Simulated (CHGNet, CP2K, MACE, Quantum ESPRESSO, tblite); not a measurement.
**Binding in twisted h-BP/Hf2CO2 MXene bilayer, 38.21° (49 atoms), from plane waves to learned potentials**

Aim: the interaction energy between the parts of twisted h-BP/Hf2CO2 MXene bilayer, 38.21° (49 atoms) at a plane-wave level, and what other programs and methods make of it.

The results are calculated values.

## 1. The cell

The cell holds 49 atoms (7 B, 7 P, 7 C, 14 Hf and 14 O), with edges of 8.57, 8.57 and 19.75 Å. Recipe: h-BP (a = 3.21 Å) under Hf2CO2 MXene (a = 3.27 Å), bilayer, commensurate cell of 7 unit cells a layer, twist 38.21 deg, both strained to the mean lattice constant; facing planes 3.17 Å apart; 12 Å of vacuum; layers as built, displaced by a Gaussian of 0.01 Å. Regions: layer 1, 14 atoms; layer 2, 35 atoms.

## 2. The reference input

Quantum ESPRESSO 7.5: Kohn-Sham DFT, PBE+D3(BJ), SSSP efficiency 1.3.0 pseudopotentials, plane waves. Its input, pw.in, for the unchanged cell:

```
&control
  calculation = 'scf'
  pseudo_dir = './pseudo'
  outdir = './tmp'
  disk_io = 'none'
  tprnfor = .true.
/
&system
  ibrav = 0
  nat = 49
  ntyp = 5
  ecutwfc = 60
  ecutrho = 480
  nosym = .true.
  occupations = 'smearing'
  smearing = 'fd'
  degauss = 0.003675
  vdw_corr = 'dft-d3'
  dftd3_version = 4
  dftd3_threebody = .false.
/
&electrons
  conv_thr = 2.4e-07
  electron_maxstep = 100
  mixing_beta = 0.2
  mixing_mode = 'local-TF'
  diagonalization = 'david'
/
ATOMIC_SPECIES
B 10.810 B.upf
P 30.974 P.upf
C 12.011 C.upf
Hf 178.490 Hf.upf
O 15.999 O.upf
CELL_PARAMETERS angstrom
8.57220 0.00000 0.00000
-4.28610 7.42374 0.00000
0.00000 0.00000 19.75000
ATOMIC_POSITIONS crystal
B 0.19091 0.24110 0.30341
P 0.23714 0.04687 0.30417
B 0.33498 0.66774 0.30389
P 0.38037 0.47559 0.30351
[... 43 atom lines left out ...]
O 0.95078 0.76203 0.69569
O 0.90336 0.52211 0.46364
K_POINTS gamma
```

```console
$ OMP_NUM_THREADS=1 pw.x -in pw.in > output.txt
```

The job ended after 18 min (1 MPI rank of Arm Neoverse V1, shared host; peak memory 3.4 GiB).

It converged with an r.m.s. force component of 0.23 eV/Å.

## 3. Programs and settings

Every level solves the same cells as single points, and levels with atom-centred bases add cells with ghost atoms. CPU time is summed over a level's finished runs, on a host shared with the other runs, so it is rough; the force column is the median over cells of the r.m.s. difference of force components from the reference.

| level | basis or training data | k-points | runs finished | CPU time | peak memory (GiB) | force difference (meV/Å) |
| --- | --- | --- | --- | --- | --- | --- |
| QE, PBE+D3(BJ) | plane waves, SSSP efficiency, 60/480 Ry | Γ | 3 of 3 | 35 min | 3.4 | reference |
| CP2K double zeta, PBE+D3(BJ) | DZVP-UZH, GTH-PBE potentials, 600 Ry | Γ | 5 of 5 | - | - | 108 |
| tblite GFN1-xTB | tight binding with its own dispersion term | Γ | 3 of 3 | - | - | 397 |
| CHGNet 0.3.0 | trained on PBE(+U) plane-wave data | - | 3 of 3 | - | - | 202 |
| MACE MPA-0 medium | trained on PBE(+U) plane-wave data | - | 3 of 3 | - | - | 162 |

The reference's own r.m.s. force component runs from 216 to 287 meV/Å over these cells.

## 4. Interaction energy

Whole cell less its two parts, each frozen at its place in the whole and solved in the same cell at the same level, so that each level's energy zero cancels. The face is 63.64 Å²; the nearest atoms of the two parts stand 3.16 Å apart. Counterpoise: each part solved again with the other's basis functions left in place, without its atoms.

| level | interaction (eV) | per area (meV/Å²) | with counterpoise (meV/Å²) | pairwise dispersion term (meV/Å²) | the rest (meV/Å²) | net force on the upper part, outwards (eV/Å) |
| --- | --- | --- | --- | --- | --- | --- |
| QE, PBE+D3(BJ) | -1.169 | -18.4 | - | -25.2 | 6.8 | 0.51 |
| CP2K double zeta, PBE+D3(BJ) | -1.388 | -21.8 | -19.4 | -25.0 | 3.2 | 0.14 |
| tblite GFN1-xTB | -2.783 | -43.7 | - | - | - | -2.29 |
| CHGNet 0.3.0 | -0.365 | -5.7 | - | - | - | 0.28 |
| MACE MPA-0 medium | -0.205 | -3.2 | - | - | - | -0.39 |

The rest is the uncorrected interaction less the dispersion term. Worked for the reference: -33196.1841 eV for the whole, less -1950.8558 and -31244.1590 eV for the parts, leaves -1.1693 eV; over 63.64 Å² that is -18.4 meV/Å², or -0.29 J/m².

## 5. Gaps

Highest filled to lowest empty Kohn-Sham level on the runs' k-points, in eV; a dash marks partly filled levels or a spacing under 0.15 eV.

| level | whole | lower part | upper part |
| --- | --- | --- | --- |
| QE, PBE+D3(BJ) | 1.84 | 4.52 | 1.85 |
| CP2K double zeta, PBE+D3(BJ) | 1.93 | 4.70 | 1.94 |

## 6. What came out

With plane waves (PBE+D3(BJ)) the parts bind by 18.4 meV/Å² at this geometry: the dispersion term gives -25.2 and the rest 6.8 meV/Å². The reference's net force on the upper part is 0.51 eV/Å away from the lower one, so its minimum lies at another spacing. CP2K double zeta, PBE+D3(BJ) gives -21.8 meV/Å²; counterpoise takes 2.4 off the binding and leaves -19.4, closer to the reference.

CP2K double zeta, PBE+D3(BJ) shares the reference's dispersion term within 1 meV/Å², so agreement with it tests only the rest. The net force on the upper part has the other sign in tblite GFN1-xTB and MACE MPA-0 medium. The learned potentials give -5.7 (CHGNet 0.3.0) and -3.2 (MACE MPA-0 medium) meV/Å². They carry no dispersion term, so the fair yardstick is the reference without it, 6.8 meV/Å². CHGNet 0.3.0 and MACE MPA-0 medium lie over 10 meV/Å² from it. tblite GFN1-xTB gives -43.7 meV/Å², 2.4 times the reference. The gap of the whole cell runs from 1.84 to 1.93 eV over the DFT levels.

**Limits.** The parts are frozen, so their deformation isn't counted. Without counterpoise, atom-centred bases tend to overbind, since each part borrows the other's functions; counterpoise can overcorrect a small basis. The parts also feel their periodic images across the vacuum, and no dipole correction is made. No level relaxed the geometry, so these aren't equilibrium binding energies. The reference samples only Γ, in a cell whose shortest periodic width is 7 Å. Spin–orbit coupling is left out, which matters for the levels of the heavy elements. The reference isn't exact: its cutoffs and mesh weren't converged further here, and in our tests on small cells the SSSP efficiency potentials stood apart from two norm-conserving sets for C–F bonds most, for P–O and Y–O bonds less. The learned potentials mimic data converged in k, so the sampling error of the reference's coarse mesh counts against them here, while programs on the same mesh share it. Where levels are smeared, the DFT runs use Fermi–Dirac occupations at 580 K (0.05 eV), and energies are free energies.

[Logs are printed without paths, hosts, clocks, repeated set-up lines and the standing remarks that a program may print on its own settings, such as how far it seeks lower states.]

[Hosts, paths, dates, database ids (printed as entryN), source tags and the programs' standing remarks are cut or masked in the printed files.]
